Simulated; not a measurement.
# Simulated STM of W(110)-(2x1)-Mn, hollow site

Aim: Tersoff-Hamann images and vacuum spectra of W(110)-(2x1)-Mn, hollow site.

Main program and level: unnamed code; plane-wave DFT, PBE, built-in PAW, in the first sound run; inputs show where later runs differ.

### Step 1. The starting structure

The cell holds 9 atoms: 8 W and 1 Mn. Its edges and angles: a = 5.473 Å, b = 2.737 Å, c = 26.371 Å, α = 90.0°, β = 90.0°, γ = 70.5°. Vacuum lies along c.

### Step 2. Relaxation

The structure is relaxed first, because levels and dipoles at a surface follow the positions of the outer atoms.

The input, input.yaml:

```yaml
crystal:
  lattice:
    - [5.4732805519, 0.0, 0.0]
    - [0.9122134253, 2.5801291957, 0.0]
    - [0.0, 0.0, 26.3705493101]
  atoms:
    - { symbol: W, position: [0.0, 0.0, 0.3223292735] }
    - { symbol: W, position: [0.5, 0.0, 0.3223292735] }
    - { symbol: W, position: [0.25, 0.5, 0.4070623369] }
    - { symbol: W, position: [0.75, 0.5, 0.4070623369] }
    - { symbol: W, position: [0.0, 0.0, 0.4917954004] }
    - { symbol: W, position: [0.5, 0.0, 0.4917954004] }
    - { symbol: W, position: [0.25, 0.5, 0.5765284639] }
    - { symbol: W, position: [0.75, 0.5, 0.5765284639] }
    - { symbol: Mn, position: [0.42, 0.84, 0.6776707265], spin: 3.5 }
magnetization:
  spin_polarized: true
kpoints:
  mp_grid: { grid: [6, 11, 1] }
hamiltonian:
  xc: pbe
scf:
  occupations: { method: fermi_dirac, width: 0.1 }
  convergence: { dr2_threshold: 1.0e-08 }
efield:
  axis: 3
  dipole_correction: true
  ramp_position: 0.97
  ramp_width: 0.06
relax:
  f_tol: 0.015
  max_steps: 90
  constraints: [{ sites: [0, 1, 2, 3] }]
output:
  write_potential: true
  write_density: true
  volumetric_format: npy
```

On the command line:

```
$ dft run input.yaml --threads 4 --pin off --max-ram 12288MiB --backend cpu --events-out ev --progress --plain --runs-dir out
```

Numbers of over 12 decimals in the logs are rounded to 6 here.

Log:

```text
Engine: dft, aarch64-unknown-linux-gnu
Pseudopotentials: kind: paw
Pseudopotential: W, paw, valence charge 14, recommended cutoff 420 eV (normal), W.paw
Pseudopotential: Mn, paw, valence charge 15, recommended cutoff 420 eV (normal), Mn.paw
Functional definition: PBE
  parameter kappa = 0.804
  parameter beta = 0.066725
  exchange = pbe_x(kappa = kappa, mu = beta*pi^2/3)
  correlation = pbe_c(beta = beta)
Crystal: 9 atoms, lattice volume = 372.399 Å³
Basis set: ecut = 420 eV, 7317 PW (Γ), exchange–correlation on 80×40×360 points (8 copies of the dense FFT grid, shifted against one another)
Bands: 79, of which v1, the nominal top of the filled ones, is band 64 counted from 1 (63 counted from 0)
Symmetry: 1 space group operations
k-points: 34 of 66 (time reversal used)
Non-local potential: W, projectors of the file, l = 0: 3, l = 1: 2, l = 2: 2, l = 3: 1
Non-local potential: Mn, projectors of the file, l = 0: 3, l = 1: 2, l = 2: 3, l = 3: 1
PAW form: soft (Blöchl's): semilocal exchange-correlation on the pseudo side does not see the compensation charge
PAW one-centre angular grid: W, 590 points (default); XC on 64 Gauss nodes
PAW one-centre angular grid: Mn, 590 points (default); XC on 64 Gauss nodes
Initial density: superposition of atomic densities (neutral atoms: chi_scale 0, normalization atom)
Starting moments: Σ|m| = 3.5 μB on 1 of 9 sites
Initial wavefunctions: pseudopotential atomic-orbital guess
Functional: x = pbe(κ = 0.804, μ = 0.219515), c = pbe(β = 0.066725)
SCF iter   1: F=—  HF=-86973.931787 eV  |F-HF|=—  |Δ(HF+E_count)|=         —  Δρ=2.52e-2 (↑2.39e-2 ↓2.52e-2)  dr2=4.19e1  dr2_m=7.21e-1  M=4.073 μB ∫|m|=4.393 μB  β_m=1.00  ethr=3.10e-3  p=-0.000 e·Å  D=-1.13e-8 V/Å  ΔV_dip=0.00 eV  dr2_dipole=2.40e0  V_vac-E_F(+/−)=6.92/6.92 eV  ⟨swp⟩=9.3  Hψ=25707  notcnv=0
Mixer restart at iter 1: flushing history
efield: sawtooth ramp at fractional position 0.9700 (set: `efield.ramp_position`, or a place that a band, a saddle search or an elastic batch's reference lends), width 0.0600; the density the first Hamiltonian is built on has a dipole p = -0.000 e·Å; the dipole correction subtracts the counter field D = -1.13e-8 V/Å, which shifts the + side's vacuum level by +0.00 eV against the − side's; the planar-averaged density in the ramp window peaks in size at 2.6e-7 e/Å³
preconditioner: auto → LDOS  [metal: Δε(μ)=0.008 eV  Ē_g=4.891 eV  σ=0.100 eV  W_gap=0.02  n_scr=52 (ndim 8)  ℏωp=14.3 eV  f_vac=0.520  D(μ)=6.90/eV (n_scr^D=36)]
spin=Collinear: LDOS preconditioning applied to the charge; magnetization (m = ρ↑ − ρ↓) channel mixes plain (no charge-response kernel on spin).
SCF iter   2: F=—  HF=-86971.333672 eV  |F-HF|=—  |Δ(HF+E_count)|=    2.60e0  Δρ=1.33e-2 (↑1.31e-2 ↓1.33e-2)  dr2=1.60e1  dr2_m=6.85e-3  M=4.108 μB ∫|m|=4.596 μB  β_m=0.42  ethr=3.10e-3  p=0.098 e·Å  D=4.78e-2 V/Å  ΔV_dip=-1.26 eV  dr2_dipole=9.63e-1  V_vac-E_F(+/−)=5.02/6.28 eV  ⟨swp⟩=3.6  Hψ=9507  notcnv=0  defer=7
density mixer auto → msr1: a metal under ldos (density of states about μ 1.52 of a free-electron gas's, 52 screened modes)
SCF iter   3: F=—  HF=-86970.363092 eV  |F-HF|=—  |Δ(HF+E_count)|=   9.71e-1  Δρ=1.18e-2 (↑1.18e-2 ↓8.41e-3)  dr2=5.68e-1  dr2_m=2.75e-1  M=4.261 μB ∫|m|=4.834 μB  β_m=0.63  ethr=3.10e-3  p=0.200 e·Å  D=9.71e-2 V/Å  ΔV_dip=-2.56 eV  dr2_dipole=2.93e-1  V_vac-E_F(+/−)=2.88/5.44 eV  ⟨swp⟩=5.4  Hψ=12127  notcnv=0  defer=7
SCF iter   4: F=—  HF=-86970.557743 eV  |F-HF|=—  |Δ(HF+E_count)|=   1.95e-1  Δρ=2.88e-3 (↑2.46e-3 ↓2.88e-3)  dr2=1.46e-1  dr2_m=9.07e-3  M=4.269 μB ∫|m|=4.842 μB  β_m=0.74  ethr=4.47e-4  p=0.140 e·Å  D=6.81e-2 V/Å  ΔV_dip=-1.80 eV  dr2_dipole=1.31e-3  V_vac-E_F(+/−)=3.46/5.26 eV  ⟨swp⟩=3.5  Hψ=10062  notcnv=0  defer=7
SCF iter   5: F=—  HF=-86970.604122 eV  |F-HF|=—  |Δ(HF+E_count)|=         —  Δρ=2.53e-3 (↑2.53e-3 ↓1.64e-3)  dr2=6.87e-2  dr2_m=2.71e-3  M=4.328 μB ∫|m|=4.894 μB  β_m=0.74  ethr=1.15e-4  p=0.129 e·Å  D=6.26e-2 V/Å  ΔV_dip=-1.65 eV  dr2_dipole=4.91e-3  V_vac-E_F(+/−)=3.44/5.09 eV  ⟨swp⟩=2.6  Hψ=10804  notcnv=0  defer=7
SCF iter   6: F=—  HF=-86970.598212 eV  |F-HF|=—  |Δ(HF+E_count)|=   5.91e-3  Δρ=8.34e-4 (↑7.75e-4 ↓8.34e-4)  dr2=1.23e-2  dr2_m=2.41e-4  M=4.313 μB ∫|m|=4.884 μB  β_m=0.64  ethr=5.41e-5  p=0.114 e·Å  D=5.53e-2 V/Å  ΔV_dip=-1.46 eV  dr2_dipole=4.72e-3  V_vac-E_F(+/−)=3.53/4.99 eV  ⟨swp⟩=2.8  Hψ=11049  notcnv=0  defer=7
SCF iter   7: F=—  HF=-86970.597050 eV  |F-HF|=—  |Δ(HF+E_count)|=   1.16e-3  Δρ=3.73e-4 (↑2.32e-4 ↓3.73e-4)  dr2=7.45e-3  dr2_m=2.11e-4  M=4.312 μB ∫|m|=4.885 μB  β_m=0.67  ethr=9.67e-6  p=0.111 e·Å  D=5.37e-2 V/Å  ΔV_dip=-1.42 eV  dr2_dipole=6.84e-3  V_vac-E_F(+/−)=3.53/4.95 eV  ⟨swp⟩=2.8  Hψ=10727  notcnv=0  defer=7
SCF iter   8: F=—  HF=-86970.597059 eV  |F-HF|=—  |Δ(HF+E_count)|=   9.20e-6  Δρ=1.45e-4 (↑1.38e-4 ↓1.45e-4)  dr2=3.83e-3  dr2_m=3.43e-5  M=4.311 μB ∫|m|=4.886 μB  β_m=0.68  ethr=5.86e-6  p=0.106 e·Å  D=5.13e-2 V/Å  ΔV_dip=-1.35 eV  dr2_dipole=3.08e-3  V_vac-E_F(+/−)=3.57/4.92 eV  ⟨swp⟩=1.5  Hψ=5508  notcnv=0  defer=7
SCF iter   9: F=—  HF=-86970.596892 eV  |F-HF|=—  |Δ(HF+E_count)|=   1.67e-4  Δρ=8.22e-5 (↑5.27e-5 ↓8.22e-5)  dr2=3.48e-4  dr2_m=7.51e-6  M=4.309 μB ∫|m|=4.886 μB  β_m=0.62  ethr=3.02e-6  p=0.100 e·Å  D=4.88e-2 V/Å  ΔV_dip=-1.29 eV  dr2_dipole=2.09e-4  V_vac-E_F(+/−)=3.62/4.90 eV  ⟨swp⟩=1.9  Hψ=6125  notcnv=0  defer=7
SCF iter  10: F=—  HF=-86970.596864 eV  |F-HF|=—  |Δ(HF+E_count)|=   2.83e-5  Δρ=4.21e-5 (↑2.09e-5 ↓4.21e-5)  dr2=1.08e-4  dr2_m=1.07e-6  M=4.308 μB ∫|m|=4.886 μB  β_m=0.81  ethr=2.74e-7  p=0.099 e·Å  D=4.81e-2 V/Å  ΔV_dip=-1.27 eV  dr2_dipole=6.36e-5  V_vac-E_F(+/−)=3.63/4.90 eV  ⟨swp⟩=2.0  Hψ=7276  notcnv=0  defer=7
SCF iter  11: F=—  HF=-86970.596861 eV  |F-HF|=—  |Δ(HF+E_count)|=   2.88e-6  Δρ=2.42e-5 (↑1.42e-5 ↓2.42e-5)  dr2=1.24e-5  dr2_m=3.53e-7  M=4.306 μB ∫|m|=4.885 μB  β_m=0.78  ethr=8.47e-8  p=0.098 e·Å  D=4.74e-2 V/Å  ΔV_dip=-1.25 eV  dr2_dipole=5.43e-6  V_vac-E_F(+/−)=3.64/4.90 eV  ⟨swp⟩=2.3  Hψ=6487  notcnv=0  defer=7
SCF iter  12: F=—  HF=-86970.596862 eV  |F-HF|=—  |Δ(HF+E_count)|=   6.15e-7  Δρ=6.21e-6 (↑6.21e-6 ↓6.15e-6)  dr2=4.94e-7  dr2_m=8.76e-8  M=4.305 μB ∫|m|=4.885 μB  β_m=0.76  ethr=9.77e-9  p=0.097 e·Å  D=4.73e-2 V/Å  ΔV_dip=-1.25 eV  dr2_dipole=4.28e-8  V_vac-E_F(+/−)=3.65/4.89 eV  ⟨swp⟩=2.6  Hψ=8694  notcnv=0  defer=7
[...]
relax step   8: F+E_penalty+E_count = -86971.51845306 eV  Δ(F+E_penalty+E_count) = -2.309e-4 eV  max|allowed force component| = 1.565e-2 eV/Å  Δτ_max = 0.0164 Å  (9 SCF iters, accepted)
SCF iter   1: F=—  HF=-86971.518791 eV  |F-HF|=—  |Δ(HF+E_count)|=         —  Δρ=1.27e-4 (↑9.77e-5 ↓1.27e-4)  dr2=4.84e-5  dr2_m=2.18e-5  M=2.905 μB ∫|m|=4.066 μB  β_m=1.00  ethr=1.49e-6  p=0.106 e·Å  D=5.14e-2 V/Å  ΔV_dip=-1.36 eV  dr2_dipole=8.32e-7  V_vac-E_F(+/−)=3.52/4.88 eV  ⟨swp⟩=2.5  Hψ=9027  notcnv=0  defer=10
efield: sawtooth ramp at fractional position 0.9700 (set: `efield.ramp_position`, or a place that a band, a saddle search or an elastic batch's reference lends), width 0.0600; the density the first Hamiltonian is built on has a dipole p = 0.106 e·Å; the dipole correction subtracts the counter field D = 5.14e-2 V/Å, which shifts the + side's vacuum level by -1.36 eV against the − side's; the planar-averaged density in the ramp window peaks in size at 6.8e-7 e/Å³
spin=Collinear: LDOS preconditioning applied to the charge; magnetization (m = ρ↑ − ρ↓) channel mixes plain (no charge-response kernel on spin).
SCF iter   2: F=—  HF=-86971.518506 eV  |F-HF|=—  |Δ(HF+E_count)|=   2.85e-4  Δρ=5.75e-5 (↑5.35e-5 ↓5.75e-5)  dr2=1.96e-5  dr2_m=2.23e-7  M=2.905 μB ∫|m|=4.067 μB  β_m=0.36  ethr=3.81e-8  p=0.106 e·Å  D=5.14e-2 V/Å  ΔV_dip=-1.36 eV  dr2_dipole=8.91e-8  V_vac-E_F(+/−)=3.52/4.88 eV  ⟨swp⟩=2.3  Hψ=10827  notcnv=0  defer=10
density mixer auto → msr1: a metal under ldos (density of states about μ 1.52 of a free-electron gas's, 52 screened modes)
SCF iter   3: F=—  HF=-86971.518505 eV  |F-HF|=—  |Δ(HF+E_count)|=   1.04e-6  Δρ=3.56e-5 (↑3.56e-5 ↓3.05e-5)  dr2=4.32e-6  dr2_m=1.13e-6  M=2.905 μB ∫|m|=4.067 μB  β_m=0.66  ethr=1.54e-8  p=0.106 e·Å  D=5.14e-2 V/Å  ΔV_dip=-1.36 eV  dr2_dipole=2.46e-10  V_vac-E_F(+/−)=3.52/4.88 eV  ⟨swp⟩=2.0  Hψ=8118  notcnv=0  defer=10
SCF iter   4: F=—  HF=-86971.518507 eV  |F-HF|=—  |Δ(HF+E_count)|=   2.65e-6  Δρ=4.99e-6 (↑4.99e-6 ↓3.93e-6)  dr2=1.44e-7  dr2_m=2.70e-8  M=2.905 μB ∫|m|=4.067 μB  β_m=0.64  ethr=3.40e-9  p=0.106 e·Å  D=5.14e-2 V/Å  ΔV_dip=-1.36 eV  dr2_dipole=3.05e-8  V_vac-E_F(+/−)=3.52/4.88 eV  ⟨swp⟩=2.2  Hψ=10057  notcnv=0  defer=10
SCF iter   5: F=—  HF=-86971.518507 eV  |F-HF|=—  |Δ(HF+E_count)|=   9.59e-8  Δρ=2.08e-6 (↑1.21e-6 ↓2.08e-6)  dr2=1.96e-8  dr2_m=5.46e-9  M=2.905 μB ∫|m|=4.067 μB  β_m=0.74  ethr=1.14e-10  p=0.106 e·Å  D=5.14e-2 V/Å  ΔV_dip=-1.36 eV  dr2_dipole=4.66e-9  V_vac-E_F(+/−)=3.52/4.88 eV  ⟨swp⟩=3.0  Hψ=11161  notcnv=0  defer=10
SCF iter   6: F=—  HF=-86971.518507 eV  |F-HF|=—  |Δ(HF+E_count)|=   5.46e-8  Δρ=8.13e-7 (↑5.09e-7 ↓8.13e-7)  dr2=1.63e-9  dr2_m=1.06e-9  M=2.905 μB ∫|m|=4.067 μB  β_m=0.87  ethr=1.54e-11  p=0.106 e·Å  D=5.14e-2 V/Å  ΔV_dip=-1.36 eV  dr2_dipole=1.35e-10  V_vac-E_F(+/−)=3.52/4.88 eV  ⟨swp⟩=2.6  Hψ=10376  notcnv=0  defer=10
SCF iter   7: F=-86971.518507 eV  HF=-86971.518507 eV  |F-HF|=1.22e-9  |Δ(HF+E_count)|=   1.01e-8  Δρ=3.56e-7 (↑3.56e-7 ↓3.45e-7)  dr2=2.52e-9  dr2_m=7.67e-11  M=2.905 μB ∫|m|=4.067 μB  ethr=1.28e-12  p=0.106 e·Å  D=5.14e-2 V/Å  ΔV_dip=-1.36 eV  dr2_dipole=3.59e-10  V_vac-E_F(+/−)=3.52/4.88 eV  ⟨swp⟩=7.1  Hψ=36878  notcnv=0
SCF 9 converged in 7 iterations: F = -86971.518507 eV  dr2 = 2.52e-9
relax step   9: F+E_penalty+E_count = -86971.51850741 eV  Δ(F+E_penalty+E_count) = -5.435e-5 eV  max|allowed force component| = 4.229e-4 eV/Å  Δτ_max = 0.0033 Å  (7 SCF iters, accepted)
NSCF: frozen V_eff on 34 k-points
the band table was solved once a step of the walk had ended and its energy, with any forces and stress, was formed, with the checks that follow a solve (24190 applications of the Hamiltonian). They found nothing against the state; the energy, forces and stress were not computed again (output.eigenvalues in the input reference)
WARN: The output density's exchange-correlation potential varies sharply where the density is thin. Do not read a vacuum level from v_tot or v_xc, or from such a field of the output density. On a cell that repeats whose density bears no net charge and no dipole along the vacuum's axis use v_es (v_loc + v_h of the components); under efield.dipole_correction with no amplitude use v_es + v_field, which holds any externa [...]
SCF converged after 7 iterations
Magnetization: 2.9049 μB (64.9524 up, 62.0476 down)
Absolute magnetization: 4.0693 μB (∫|ρ↑−ρ↓|, with the PAW one-centre terms)
Spin contamination: 0.6848 ħ² per cell (⟨S²⟩ above its minimum at these occupations)
Per-site moments (μB) at R_I (Å): [(-0.00387416, 1.128864), (0.015003, 1.128864), (-0.000861292, 1.128864), (-0.000862101, 1.128864), (0.041724, 1.127943), (-0.0095903, 1.128864), (-0.148379, 1.034823), (-0.148391, 1.034783), (2.981710, 1.034783)]
Free energy (F): -86971.518507 eV
Harris-Foulkes:  -86971.518507 eV  (|F-HF|=1.22e-9)
Internal energy: -86971.296088 eV  (E = F + TS)
E sigma→0 (E₀):  -86971.407298 eV
Entropy (-TS):   -0.222419 eV (-24.713 meV/atom)
Fermi energy:    5.736417 eV
Dipole field:    D = 0.051398 V/Å  (p = 0.105778 e·Å, saw-weighted, corrected)
Work function:   Φ+ = 3.5242 eV   Φ− = 4.8796 eV
Levels:          The Fermi level and band energies are counted from a zero that moves with the ramp; work functions are not
--- Per-component energies (eV) ---
  E_band       = -2892.200681
  E_kinetic    = 3891.382052
  E_local      = -178627.734590  (includes V_loc(G=0)·N_el)
  E_nonlocal   = 254.954060
  E_hartree    = 87466.442166
  E_xc         = -2240.385064
  E_vxc        = -2044.071405  (∫ρ·V_xc dr)
  E_paw        = -69803.479721  (= ΣΔE_a)
  E_vpaw       = -1304.130170  (= ΣTr[D̂ρ^β])
  E_aug_tail   = -0.000480  (compensation charges beyond the density's cutoff)
  E_efield     = 0.002718  (sawtooth field / dipole correction)
  E_vefield    = 4.512690  (∫n·V_field dr)
  E_ewald      = 72087.522770
  E_smearing   = -0.222419  (= −TS)
  E_closure    = 0.000000  (closes the sum)
  Σ components = -86971.518507   (vs F -86971.518507, Δ=0.00e0)
--- Forces (eV/Å), atoms counted from 1 ---
  atom   1  W      0.00000422     0.00000058     0.41134940
  atom   2  W      0.00000156    -0.00000622     0.37020862
  atom   3  W      0.04330887     0.04527775    -0.39074358
  atom   4  W     -0.04338022    -0.04535565    -0.39083619
  atom   5  W      0.00012525    -0.00033726     0.00036089
  atom   6  W     -0.00029774     0.00033995     0.00005057
  atom   7  W      0.00013154    -0.00035844     0.00009930
  atom   8  W      0.00006121     0.00009970    -0.00003905
  atom   9  Mn     0.00004928     0.00034083    -0.00042292
  max |Σ_I F_I| component: 2.71e-5 eV/Å
--- Band table (eV; the first three rows and the last of 68) ---
  k-point 0 ↑: bands = [... 60 lower, 4.6143, 4.6438, 4.9819, 5.2418, 5.9109, 6.3826, 6.3908, 6.7862, ... 11 higher]
  k-point 1 ↑: bands = [... 60 lower, 4.4878, 4.6120, 4.8963, 5.2623, 5.6826, 5.7630, 5.9452, 6.6070, ... 11 higher]
  k-point 2 ↑: bands = [... 60 lower, 4.2045, 4.3484, 4.6769, 4.7083, 5.2487, 5.4436, 5.8137, 6.1709, ... 11 higher]
  k-point 33 ↓: bands = [... 60 lower, 5.1888, 5.2882, 5.8130, 5.9532, 6.2826, 6.5862, 6.8287, 6.8769, ... 11 higher]
--- Relaxed structure (9 steps of the walk, 9 accepted, 0 SCFs on fresh bases) ---
  F+E_penalty+E_count = -86971.51850741 eV   max|allowed force component| = 4.229e-4 eV/Å
  atoms:
    - { symbol: W, position: [0.0, 0.0, 0.322329] }
    - { symbol: W, position: [0.5, 0.0, 0.322329] }
    - { symbol: W, position: [0.25, 0.5, 0.407062] }
    - { symbol: W, position: [0.750000, 0.5, 0.407062] }
    - { symbol: W, position: [-3.04307388640631e-6, 1.4032457723786589e-6, 0.492422] }
    - { symbol: W, position: [0.500002, -1.4040958652003823e-5, 0.493412] }
    - { symbol: W, position: [0.245433, 0.518325, 0.578189] }
    - { symbol: W, position: [0.754549, 0.481657, 0.578190] }
    - { symbol: Mn, position: [0.499978, 0.999928, 0.650711] }
```

It took 13 min on 4 threads of Arm Neoverse V1, shared host; peak memory 1.8 GiB; 51 min of CPU time.

Step by step:

| step | energy less that of the first step (eV) | largest force component (eV/Å) |
| --- | --- | --- |
| 1 | 0.0000 | 1.4909 |
| 2 | -0.3909 | 1.3195 |
| 3 | -0.6280 | 0.7206 |
| 4 | -0.7662 | 0.3462 |
| 5 | -0.8555 | 0.2716 |
| 6 | -0.9035 | 0.1585 |
| 7 | -0.9214 | 0.0278 |
| 8 | -0.9216 | 0.0157 |
| 9 | -0.9216 | 0.0004 |

The atoms that moved most (Å):

| atom | dx | dy | dz | length |
| --- | --- | --- | --- | --- |
| Mn9 | 0.584 | 0.413 | -0.711 | 1.008 |
| W8 | 0.008 | -0.047 | 0.044 | 0.065 |
| W7 | -0.008 | 0.047 | 0.044 | 0.065 |
| W6 | 0.000 | 0.000 | 0.043 | 0.043 |
| W5 | 0.000 | 0.000 | 0.017 | 0.017 |

Numbers from this step:

```
energy at zero smearing        : -86971.4073 eV
total moment                   : 2.905 μB
work function, upper face      : 3.524 eV
work function, lower face      : 4.880 eV
dipole along the normal        : 0.1058 e·Å
step between the vacuum levels : -1.355 eV
```

Site moment by atom:

| atom | site moment (μB) |
| --- | --- |
| W1 | 0.00 |
| W2 | 0.02 |
| W3 | 0.00 |
| W4 | 0.00 |
| W5 | 0.04 |
| W6 | -0.01 |
| W7 | -0.15 |
| W8 | -0.15 |
| Mn9 | 2.98 |

The relaxation took 9 steps and lowered the energy by 0.92 eV; the largest force on the free atoms ends at 4.2e-4 eV/Å.

The work function of the upper face is 3.52 eV.

(Part 1 of 4 ends here.)

[Logs are printed without paths, hosts, clocks, repeated set-up lines and the standing remarks that a program may print on its own settings, such as how far it seeks lower states.]

[Hosts, paths, dates, database ids (printed as entryN), source tags and the programs' standing remarks are cut or masked in the printed files.]
